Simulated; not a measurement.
Records of electronic-structure calculations.

### Simulated STM of 2 layers of LiCl on Cu(100)

The cell holds 12 atoms: 8 Cu, 2 Cl and 2 Li. Cell: a = 3.635 Å, b = 3.635 Å, c = 27.585 Å, α = 90.0°, β = 90.0°, γ = 90.0°. Vacuum lies along c.

```yaml
method: plane-wave DFT, PBE-D3(BJ), built-in PAW; Tersoff-Hamann images (and 1 further level or step)
program: unnamed code
settings_of_one_run: cutoff 420 eV, 16×16×1 k-mesh, Fermi-Dirac occupations, smearing width 0.05 eV, surface 2 layers of LiCl on Cu(100), biases (-0.2, -0.7, -1.5, 0.2, 0.7, 1.5) V, heights (3, 5) Å, PAW set soft 2
cost: 4 runs, 5.3 min in all on 4 threads of AMD EPYC 7B13 (Zen 3), shared host (the runs of this entry)
notes: This run has no spin polarisation, although Cu can carry a moment. The program’s warnings: published levels not confirmed and xc potential rough in thin density. The metal is strained in the plane to fit the layer, and one registry was run.
work_function: 3.52 eV
filled_states_sample_bias_minus_0p2_v_setpoint_the_mean_density_at_3_a: corrugation 0.14 Å, highest over Cl
filled_states_sample_bias_minus_0p2_v_setpoint_the_mean_density_at_5_a: corrugation 0.018 Å, highest over Cl
filled_states_sample_bias_minus_0p7_v_setpoint_the_mean_density_at_3_a: corrugation 0.15 Å, highest over Cl
filled_states_sample_bias_minus_0p7_v_setpoint_the_mean_density_at_5_a: corrugation 0.020 Å, highest over Cl
filled_states_sample_bias_minus_1p5_v_setpoint_the_mean_density_at_3_a: corrugation 0.23 Å, highest over Cl
filled_states_sample_bias_minus_1p5_v_setpoint_the_mean_density_at_5_a: corrugation 0.041 Å, highest over Cl
empty_states_sample_bias_plus_0p2_v_setpoint_the_mean_density_at_3_a: corrugation 0.35 Å, highest over Cl
empty_states_sample_bias_plus_0p2_v_setpoint_the_mean_density_at_5_a: corrugation 0.061 Å, highest over Cl
empty_states_sample_bias_plus_0p7_v_setpoint_the_mean_density_at_3_a: corrugation 0.38 Å, highest over Cl
empty_states_sample_bias_plus_0p7_v_setpoint_the_mean_density_at_5_a: corrugation 0.077 Å, highest over Cl
empty_states_sample_bias_plus_1p5_v_setpoint_the_mean_density_at_3_a: corrugation 0.15 Å, highest over Cl
empty_states_sample_bias_plus_1p5_v_setpoint_the_mean_density_at_5_a: corrugation 0.025 Å, highest over Cl
```

The bright spots lie over Cl in the filled states and over Cl in the empty states, with corrugations from 0.018 to 0.38 Å. Between 3 and 5 Å the density falls as exp(−2κz) with κ from 0.83 to 1.08 Å⁻¹, so the current drops by a factor of 5.3 to 8.8 per ångström.

[Logs are printed without paths, hosts, clocks, repeated set-up lines and the standing remarks that a program may print on its own settings, such as how far it seeks lower states.]

[Hosts, paths, dates, database ids (printed as entryN), source tags and the programs' standing remarks are cut or masked in the printed files.]
